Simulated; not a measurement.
# The HfSi2N4 monolayer between two gates

Aim: charge, voltage and capacitance of the HfSi2N4 monolayer in a field-effect set-up.

Calculated with an electronic-structure code; plane-wave DFT, PBE-D3(BJ), built-in PAW.

### Step 1. Set-up

The cell holds 7 atoms: 4 N, 2 Si and 1 Hf. Its edges and angles: a = 2.920 Å, b = 2.920 Å, c = 45.964 Å, α = 90.0°, β = 90.0°, γ = 120.0°. Vacuum lies along c.

As a file:

```xyz
7
Lattice="2.9200 0.0000 0.0000 -1.4600 2.5288 0.0000 0.0000 0.0000 45.9642" Properties=species:S:1:pos:R:3
N     0.0000    0.0000   19.2500
Si    0.0000    1.6859   19.7194
N     0.0000    1.6859   21.4694
Hf    0.0000    0.0000   22.9821
N     0.0000    1.6859   24.4947
Si    0.0000    1.6859   26.2447
N     0.0000    0.0000   26.7142
```

### Step 2. Relaxing the slab

The starting cell is a guess, so the in-plane lattice and the atoms are relaxed first, with the slab cut off from its images along the normal.

Input file input.yaml:

```yaml
crystal:
  lattice:
    - [2.92, 0.0, 0.0]
    - [-1.46, 2.5287941791, 0.0]
    - [0.0, 0.0, 45.9641524286]
  atoms:
    - { symbol: "N", position: [0.0, 0.0, 0.4188046332] }
    - { symbol: Si, position: [0.3333333333, 0.6666666667, 0.4290176418] }
    - { symbol: "N", position: [0.3333333333, 0.6666666667, 0.4670907903] }
    - { symbol: Hf, position: [0.0, 0.0, 0.5] }
    - { symbol: "N", position: [0.3333333333, 0.6666666667, 0.5329092097] }
    - { symbol: Si, position: [0.3333333333, 0.6666666667, 0.5709823582] }
    - { symbol: "N", position: [0.0, 0.0, 0.5811953668] }
  periodic: [true, true, false]
kpoints:
  mp_grid: { grid: [12, 12, 1] }
hamiltonian:
  xc: pbe
  dispersion: d3bj
scf:
  occupations: { method: fermi_dirac, width: 0.05 }
  convergence: { dr2_threshold: 1.0e-09 }
relax:
  f_tol: 0.004
  max_steps: 90
  cell: {}
output:
  write_potential: true
  write_density: true
  volumetric_format: npy
```

On the command line:

```console
$ dft run input.yaml --threads 4 --pin off --max-ram 16384MiB --backend cpu --events-out ev --progress --plain --runs-dir out
```

Numbers of over 12 decimals in the logs are rounded to 6 here.

Log:

```text
Warning: relax.cell: scf.convergence.dr2_threshold = 1e-9 eV is looser than the 2.2951074002e-10 eV advised for a relaxation that steers and ends on the stress (1e-10 eV for each atom of the cell: 7, times the square of relax.cell.stress_2d_tol = 0.05 N/m over 17.5 Å (the atoms' height at the walk's start and 5 Å past either face), 2.863e-2 GPa, over a crystal's default 0.05). What an SCF threshold leaves in a stress goes as its square root, and in the free energy as the threshold itself, and one threshold admits the most on a small cell: [figures from the program's tests cut] Set scf.convergence.dr2_threshold to 2.2951074002e-10 eV or tighter. [rest of the remark cut]
Engine: dft, aarch64-unknown-linux-gnu
Pseudopotentials: kind: paw
Pseudopotential: N, paw, valence charge 5, recommended cutoff 420 eV (normal), N.paw
Pseudopotential: Si, paw, valence charge 4, recommended cutoff 420 eV (normal), Si.paw
Pseudopotential: Hf, paw, valence charge 26, recommended cutoff 420 eV (normal), Hf.paw
Functional definition: PBE
  parameter kappa = 0.804
  parameter beta = 0.066725
  exchange = pbe_x(kappa = kappa, mu = beta*pi^2/3)
  correlation = pbe_c(beta = beta)
Crystal: 7 atoms, lattice volume = 339.403 Å³
Basis set: ecut = 420 eV, 6573 PW (Γ), exchange–correlation on 40×40×640 points (8 copies of the dense FFT grid, shifted against one another)
Bands: 34, of which v1, the nominal top of the filled ones, is band 27 counted from 1 (26 counted from 0)
Symmetry: 12 space group operations
Space group: P-6m2 (ITA 187), of the structure as read, at distance tolerance 7.0e-5 Å
k-points: 19 of 144 (time reversal used)
Non-local potential: N, projectors of the file, l = 0: 2, l = 1: 2, l = 2: 1
Non-local potential: Si, projectors of the file, l = 0: 2, l = 1: 2, l = 2: 2
Non-local potential: Hf, projectors of the file, l = 0: 3, l = 1: 2, l = 2: 2, l = 3: 3
PAW form: soft (Blöchl's): semilocal exchange-correlation on the pseudo side does not see the compensation charge
PAW one-centre angular grid: N, 110 points (default); XC on 64 Gauss nodes
PAW one-centre angular grid: Si, 110 points (default); XC on 64 Gauss nodes
PAW one-centre angular grid: Hf, 590 points (default); XC on 64 Gauss nodes
Initial density: superposition of atomic densities (neutral atoms: chi_scale 0, normalization atom), corrected by the library's trained network
Initial wavefunctions: pseudopotential atomic-orbital guess
Functional: x = pbe(κ = 0.804, μ = 0.219515), c = pbe(β = 0.066725)
SCF iter   1: F=—  HF=-18536.021564 eV  |F-HF|=—  |Δ(HF+E_count)|=         —  Δρ=5.53e-3  dr2=1.75e-1  ethr=1.77e-3  ⟨swp⟩=13.6  Hψ=5264  notcnv=0  defer=17
preconditioner: auto → LDOS  [insulator: Δε(μ)=0.238 eV  Ē_g=13.061 eV  σ=0.050 eV  W_gap=0.83  n_scr=28 (ndim 8)  ℏωp=13.7 eV  f_vac=0.763  D(μ)=0.17/eV (n_scr^D=4)  ε∞_Penn≈2.1  β→1.0]
SCF iter   2: F=—  HF=-18536.032780 eV  |F-HF|=—  |Δ(HF+E_count)|=   1.12e-2  Δρ=5.94e-3  dr2=2.65e-1  ethr=3.25e-4  ⟨swp⟩=5.0  Hψ=1746  notcnv=0  defer=30
SCF iter   3: F=—  HF=-18536.001308 eV  |F-HF|=—  |Δ(HF+E_count)|=   3.15e-2  Δρ=1.03e-3  dr2=7.51e-3  ethr=3.25e-4  ⟨swp⟩=3.9  Hψ=1170  notcnv=0  defer=31
SCF iter   4: F=—  HF=-18536.001979 eV  |F-HF|=—  |Δ(HF+E_count)|=   6.71e-4  Δρ=4.47e-4  dr2=7.64e-4  ethr=1.39e-5  ⟨swp⟩=3.5  Hψ=1634  notcnv=0  defer=30
SCF iter   5: F=—  HF=-18536.001808 eV  |F-HF|=—  |Δ(HF+E_count)|=   1.71e-4  Δρ=1.63e-4  dr2=8.02e-5  ethr=1.42e-6  ⟨swp⟩=3.3  Hψ=1494  notcnv=0  defer=30
SCF iter   6: F=—  HF=-18536.001711 eV  |F-HF|=—  |Δ(HF+E_count)|=   9.74e-5  Δρ=7.33e-5  dr2=3.08e-5  ethr=1.49e-7  ⟨swp⟩=3.7  Hψ=1592  notcnv=0  defer=30
SCF iter   7: F=—  HF=-18536.001700 eV  |F-HF|=—  |Δ(HF+E_count)|=   1.14e-5  Δρ=2.18e-5  dr2=1.71e-6  ethr=5.70e-8  ⟨swp⟩=3.3  Hψ=1405  notcnv=0  defer=30
SCF iter   8: F=—  HF=-18536.001757 eV  |F-HF|=—  |Δ(HF+E_count)|=   5.70e-5  Δρ=5.71e-6  dr2=6.87e-8  ethr=3.17e-9  ⟨swp⟩=3.9  Hψ=1615  notcnv=0  defer=30
SCF iter   9: F=—  HF=-18536.001757 eV  |F-HF|=—  |Δ(HF+E_count)|=   1.02e-7  Δρ=3.00e-6  dr2=1.66e-8  ethr=1.27e-10  ⟨swp⟩=3.7  Hψ=1643  notcnv=0  defer=30
SCF iter  10: F=—  HF=-18536.001757 eV  |F-HF|=—  |Δ(HF+E_count)|=   7.60e-8  Δρ=8.48e-7  dr2=1.08e-9  ethr=3.08e-11  ⟨swp⟩=3.0  Hψ=1349  notcnv=0  defer=30
SCF iter  11: F=-18536.001757 eV  HF=-18536.001757 eV  |F-HF|=1.42e-10  |Δ(HF+E_count)|=   1.48e-8  Δρ=2.20e-7  dr2=1.85e-10  ethr=1.85e-12  ⟨swp⟩=13.8  Hψ=6188  notcnv=0
SCF 1 converged in 11 iterations: F = -18536.001757 eV  dr2 = 1.85e-10
  greatest PAW one-centre occupation: 0.999 electrons in one spin orbital (limit 2), on the Hf atom at site 3 (counted from 0), in its partial waves of l = 0
relax step   1: F+E_penalty+E_count = -18536.00175680 eV  Δ(F+E_penalty+E_count) = +0.000e0 eV  max|allowed force component| = 3.976e0 eV/Å  Δτ_max = 0.0000 Å  P = +16.063 N/m  Ω = 339.403 Å³  fix = [c, alpha, beta]  reactions: c +0.000 N/m  (11 SCF iters, accepted)
Crystal: 7 atoms, lattice volume = 346.804 Å³
Basis set: ecut = 420 eV, 6657 PW (Γ), exchange–correlation on 40×40×640 points (8 copies of the dense FFT grid, shifted against one another)
Initial density: handed on by an earlier stage of this run
Initial wavefunctions: those handed on with the density
iter 1 solved again at ethr=2.42e-3 eV; its pass at ethr=3.10e-3 eV (dr2=1.30e0 eV) is discarded
SCF iter   1: F=—  HF=-18537.636514 eV  |F-HF|=—  |Δ(HF+E_count)|=         —  Δρ=1.69e-2  dr2=1.32e0  ethr=2.42e-3  ⟨swp⟩=2.4  Hψ=5210  notcnv=0  defer=1
preconditioner: auto → Resta (q_TF=auto, 2.001 Å⁻¹)  ε∞=2.0  [insulator: Δε(μ)=1.098 eV  Ē_g=13.458 eV  σ=0.050 eV  W_gap=1.00  n_scr=28 (ndim 8)  ℏωp=13.5 eV  f_vac=0.775  D(μ)=0.00/eV (n_scr^D=0)  ε∞_Penn≈2.0  vacuum switching on, ρ_ref=1.3e-2 e/Å³]
SCF iter   2: F=—  HF=-18537.384204 eV  |F-HF|=—  |Δ(HF+E_count)|=   2.52e-1  Δρ=7.06e-3  dr2=2.79e-1  ethr=2.42e-3  ⟨swp⟩=6.1  Hψ=2034  notcnv=0  defer=20
SCF iter   3: F=—  HF=-18537.341882 eV  |F-HF|=—  |Δ(HF+E_count)|=   4.23e-2  Δρ=4.54e-3  dr2=5.54e-2  ethr=5.17e-4  ⟨swp⟩=5.6  Hψ=1663  notcnv=0  defer=35
SCF iter   4: F=—  HF=-18537.338414 eV  |F-HF|=—  |Δ(HF+E_count)|=   3.47e-3  Δρ=2.20e-3  dr2=1.11e-2  ethr=1.03e-4  ⟨swp⟩=3.3  Hψ=1578  notcnv=0  defer=35
SCF iter   5: F=—  HF=-18537.337462 eV  |F-HF|=—  |Δ(HF+E_count)|=   9.52e-4  Δρ=6.38e-4  dr2=8.50e-4  ethr=2.05e-5  ⟨swp⟩=3.1  Hψ=1318  notcnv=0  defer=35
SCF iter   6: F=—  HF=-18537.337578 eV  |F-HF|=—  |Δ(HF+E_count)|=   1.17e-4  Δρ=1.90e-4  dr2=9.89e-5  ethr=1.57e-6  ⟨swp⟩=3.9  Hψ=1610  notcnv=0  defer=35
[...]
relax step   5: F+E_penalty+E_count = -18537.56260614 eV  Δ(F+E_penalty+E_count) = -1.990e-3 eV  max|allowed force component| = 3.250e-2 eV/Å  Δτ_max = 0.0051 Å  P = +0.031 N/m  Ω = 362.451 Å³  energy of the carried Pulay correction = -1.504e-2 eV  fix = [c, alpha, beta]  reactions: c +0.000 N/m  (8 SCF iters, accepted)
[...]
relax step   6: F+E_penalty+E_count = -18537.56263492 eV  Δ(F+E_penalty+E_count) = -2.878e-5 eV  max|allowed force component| = 8.261e-4 eV/Å  Δτ_max = 0.0012 Å  P = +0.002 N/m  Ω = 362.471 Å³  energy of the carried Pulay correction = -1.505e-2 eV  fix = [c, alpha, beta]  reactions: c +0.000 N/m  (6 SCF iters, accepted)
[...]
relax step   7: F+E_penalty+E_count = -18537.58632930 eV  Δ(F+E_penalty+E_count) = -2.369e-2 eV  max|allowed force component| = 9.888e-4 eV/Å  Δτ_max = 0.0000 Å  P = +0.573 N/m  Ω = 362.471 Å³  fix = [c, alpha, beta]  reactions: c +0.000 N/m  stress off target by 5.73e-1 N/m on what of the cell is left free  SCF on the basis re-selected at this cell (its energy is not comparable with the rows above)  (7 SCF iters)
[...]
relax step   8: F+E_penalty+E_count = -18537.58614694 eV  Δ(F+E_penalty+E_count) = +1.824e-4 eV  max|allowed force component| = 3.048e-3 eV/Å  Δτ_max = 0.0018 Å  P = +0.042 N/m  Ω = 363.139 Å³  energy of the carried Pulay correction = -4.574e-4 eV  fix = [c, alpha, beta]  reactions: c +0.000 N/m  (7 SCF iters, accepted)
iter 1 solved again at ethr=1.83e-7 eV; its pass at ethr=3.10e-3 eV (dr2=9.86e-5 eV) is discarded
SCF iter   1: F=—  HF=-18537.586380 eV  |F-HF|=—  |Δ(HF+E_count)|=         —  Δρ=6.11e-6  dr2=2.90e-8  ethr=1.83e-7  ⟨swp⟩=6.5  Hψ=8891  notcnv=0
eigensolver tolerance schedule: the retry pair's looser diagonalisation over-reported the residual by 3399.16 of it (diagonalisation noise at 0.25 of the residual, at the tolerance the schedule requests for it); recorded, not acted on — ethr = c·dr2/N_el stays at c = 1.0e-1
preconditioner: auto → Resta (q_TF=auto, 1.986 Å⁻¹)  ε∞=2.0  [insulator: Δε(μ)=1.580 eV  Ē_g=13.259 eV  σ=0.050 eV  W_gap=1.00  n_scr=28 (ndim 8)  ℏωp=13.2 eV  f_vac=0.775  D(μ)=0.00/eV (n_scr^D=0)  ε∞_Penn≈2.0  vacuum switching on, ρ_ref=1.3e-2 e/Å³]
SCF iter   2: F=—  HF=-18537.586559 eV  |F-HF|=—  |Δ(HF+E_count)|=   1.79e-4  Δρ=3.07e-6  dr2=1.32e-8  ethr=5.37e-11  ⟨swp⟩=6.5  Hψ=2844  notcnv=0
SCF iter   3: F=—  HF=-18537.586562 eV  |F-HF|=—  |Δ(HF+E_count)|=   3.13e-6  Δρ=1.76e-6  dr2=2.58e-9  ethr=2.44e-11  ⟨swp⟩=3.2  Hψ=1036  notcnv=0
iter 4 met the thresholds in force, and the SCF goes on: an eigenvalue changes by 1.86 meV, over its tolerance of 1.19 meV (output.eigenvalues, Limitations)
SCF iter   4: F=-18537.586565 eV  HF=-18537.586565 eV  |F-HF|=8.47e-7  |Δ(HF+E_count)|=   2.10e-6  Δρ=7.44e-7  dr2=7.25e-10  ethr=1.85e-12  ⟨swp⟩=22.9  Hψ=6977  notcnv=0
SCF iter   5: F=-18537.586565 eV  HF=-18537.586565 eV  |F-HF|=2.25e-8  |Δ(HF+E_count)|=   8.25e-7  Δρ=9.35e-8  dr2=2.45e-11  ethr=1.34e-12  ⟨swp⟩=13.2  Hψ=5692  notcnv=0
SCF 9 converged in 5 iterations: F = -18537.586565 eV  dr2 = 2.45e-11
relax step   9: F+E_penalty+E_count = -18537.58656536 eV  Δ(F+E_penalty+E_count) = -4.184e-4 eV  max|allowed force component| = 3.062e-3 eV/Å  Δτ_max = 0.0000 Å  P = +0.046 N/m  Ω = 363.139 Å³  fix = [c, alpha, beta]  reactions: c +0.000 N/m  stress off target by 4.62e-2 N/m on what of the cell is left free  SCF on the basis re-selected at this cell (its energy is not comparable with the rows above)  (5 SCF iters)
basis re-selected at this cell: Δ(F+E_penalty+E_count) = -4.184e-4 eV, ΔP = +0.004 N/m vs the last step (what re-selecting the basis moved, of the pressure what is left beyond the Pulay correction that the steps carried, after the strain that the cell walked since its last selection, with what the two solves' SCF thresholds leave and, on support functions, any second-order correction that the steps lacked; it is no m [...]
WARN: The output density's exchange-correlation potential varies sharply where the density is thin. Do not read a vacuum level from v_tot or v_xc, or from such a field of the output density. On a cell that repeats whose density bears no net charge and no dipole along the vacuum's axis use v_es (v_loc + v_h of the components); under efield.dipole_correction with no amplitude use v_es + v_field, which holds any externa [...]
SCF converged after 5 iterations
an eigenvalue changed by more than its tolerance at an iteration that met the thresholds in force, so the SCF went on 1 time: the last check found none over its tolerance
Free energy (F): -18537.586565 eV
Harris-Foulkes:  -18537.586565 eV  (|F-HF|=2.25e-8)
Internal energy: -18537.586565 eV  (E = F + TS)
E sigma→0 (E₀):  -18537.586565 eV
Entropy (-TS):   -0.000000 eV (-0.000 meV/atom)
Fermi energy:    -5.575570 eV
--- Per-component energies (eV) ---
  E_band       = -992.024026
  E_kinetic    = 1047.315664
  E_local      = -314396.303434  (includes V_loc(G=0)·N_el)
  E_nonlocal   = -1013.290534
  E_hartree    = 156353.537971
  E_xc         = -656.422462
  E_vxc        = -672.889984  (∫ρ·V_xc dr)
  E_paw        = -8465.194663  (= ΣΔE_a)
  E_vpaw       = 1336.068452  (= ΣTr[D̂ρ^β])
  E_aug_tail   = 0.000399  (compensation charges beyond the density's cutoff)
  E_ewald      = 148594.416046
  E_disp       = -1.645550  (pairwise vdW)
  E_smearing   = -0.000000  (= −TS)
  E_closure    = -0.000000  (closes the sum)
  Σ components = -18537.586565   (vs F -18537.586565, Δ=0.00e0)
--- Forces (eV/Å), atoms counted from 1 ---
  atom   1  N      0.00000000    -0.00000000    -0.00159611
  atom   2  Si     0.00000000     0.00000000    -0.00179016
  atom   3  N     -0.00000000    -0.00000000     0.00306199
  atom   4  Hf     0.00000000    -0.00000000     0.00000000
  atom   5  N     -0.00000000    -0.00000000    -0.00306199
  atom   6  Si     0.00000000     0.00000000     0.00179016
  atom   7  N      0.00000000    -0.00000000     0.00159611
  max |Σ_I F_I| component: 1.85e-16 eV/Å
--- 2D stress c σ (N/m, compression-positive) ---
        0.046169      -0.000000       0.000000
        0.000000       0.046169       0.000000
        0.000000       0.000000       0.000000
  P = ½ c Tr σ = 0.0462 N/m
--- Band table (eV; the first three rows and the last of 19) ---
  k-point 0: bands = [... 23 lower, -8.4226, -7.3003, -7.1374, -7.1374, -3.7681, -2.1526, -1.7944, -0.8233, ... 3 higher]
  k-point 1: bands = [... 23 lower, -8.3070, -7.3796, -7.2539, -7.0982, -3.6811, -2.0270, -1.8983, -0.7535, ... 3 higher]
  k-point 2: bands = [... 23 lower, -7.9968, -7.6437, -7.5517, -7.1296, -3.9883, -1.8951, -1.5127, -0.5409, ... 3 higher]
  k-point 18: bands = [... 23 lower, -9.0731, -8.9300, -7.1284, -6.3156, -4.0299, -0.8768, -0.6691, 0.3588, ... 3 higher]
  the weakly bound empty levels are not read free of the cell's end (no_gap_told)
--- Relaxed structure (7 steps of the walk, 7 accepted, 2 SCFs on fresh bases) ---
  F+E_penalty+E_count = -18537.58656536 eV   max|allowed force component| = 3.062e-3 eV/Å   (the final SCF, on the basis selected at the relaxed cell)
  cell:  # Å, volume = 363.1391 Å³
    - [3.020380, 0, 0.0]
    - [-1.510190, 2.615726, 0.0]
    - [0.0, 0.0, 45.9641524286]
  atoms:
    - { symbol: N, position: [1.0573552618554987e-17, -5.135725556199064e-17, 0.424494] }
    - { symbol: Si, position: [0.333333, 0.666667, 0.434941] }
    - { symbol: N, position: [0.333333, 0.666667, 0.472765] }
    - { symbol: Hf, position: [1.0573552618554987e-17, -5.135725556199064e-17, 0.500000] }
    - { symbol: N, position: [0.333333, 0.666667, 0.527235] }
    - { symbol: Si, position: [0.333333, 0.666667, 0.565059] }
    - { symbol: N, position: [1.0573552618554987e-17, -5.135725556199064e-17, 0.575506] }
```

Run time: 71 s. Hardware: 4 threads of Arm Neoverse V1, shared host; peak memory 0.78 GiB; 4.6 min of CPU time.

The steps of the relaxation:

```csv
step,energy less that of the first step (eV),largest force component (eV/Å),volume (Å³)
1,0.0000,3.9761,339.40
2,-1.3357,0.8767,346.80
3,-1.5406,0.8484,360.60
4,-1.5589,0.2543,362.47
5,-1.5608,0.0325,362.45
6,-1.5609,0.0008,362.47
7*,-1.5846,0.0010,362.47
8,-1.5844,0.0030,363.14
9*,-1.5848,0.0031,363.14
```

Relaxation steps marked * repeat the geometry before them on a plane-wave basis chosen anew for their cell, so energy and pressure can jump there.

The run keeps the 12 symmetry operations that it works with, so distortions that break them were not tested.

```
cell as run  before  after  change
      a (Å)   2.920  3.020  +3.4 %
      b (Å)   2.920  3.020  +3.4 %
```

The atoms that moved most (Å, along periodic axes as changes of fractional coordinates times the final cell, across vacuum about the mean position):

| atom | dx | dy | dz | length |
| --- | --- | --- | --- | --- |
| Si6 | 0.000 | 0.000 | -0.272 | 0.272 |
| Si2 | 0.000 | 0.000 | 0.272 | 0.272 |
| N7 | 0.000 | 0.000 | -0.262 | 0.262 |
| N1 | 0.000 | 0.000 | 0.262 | 0.262 |
| N5 | 0.000 | 0.000 | -0.261 | 0.261 |
| N3 | 0.000 | 0.000 | 0.261 | 0.261 |

The relaxed structure:

```xyz
7
Lattice="3.0204 0.0000 0.0000 -1.5102 2.6157 0.0000 0.0000 0.0000 45.9642" Properties=species:S:1:pos:R:3
N     0.0000    0.0000   19.5115
Si    0.0000    1.7438   19.9917
N     0.0000    1.7438   21.7302
Hf    0.0000    0.0000   22.9821
N     0.0000    1.7438   24.2339
Si    0.0000    1.7438   25.9725
N     0.0000    0.0000   26.4526
```

The lattice constant a goes from 2.920 to 3.020 Å.

[end of part 1 of 4]

[Logs are printed without paths, hosts, clocks, repeated set-up lines and the standing remarks that a program may print on its own settings, such as how far it seeks lower states.]

[Hosts, paths, dates, database ids (printed as entryN), source tags and the programs' standing remarks are cut or masked in the printed files.]

[Maps of the electrostatic potential energy from the program leave out the sawtooth potential of an applied field or a dipole correction, so their vacuum need not be flat; planar profiles and work functions include it.]
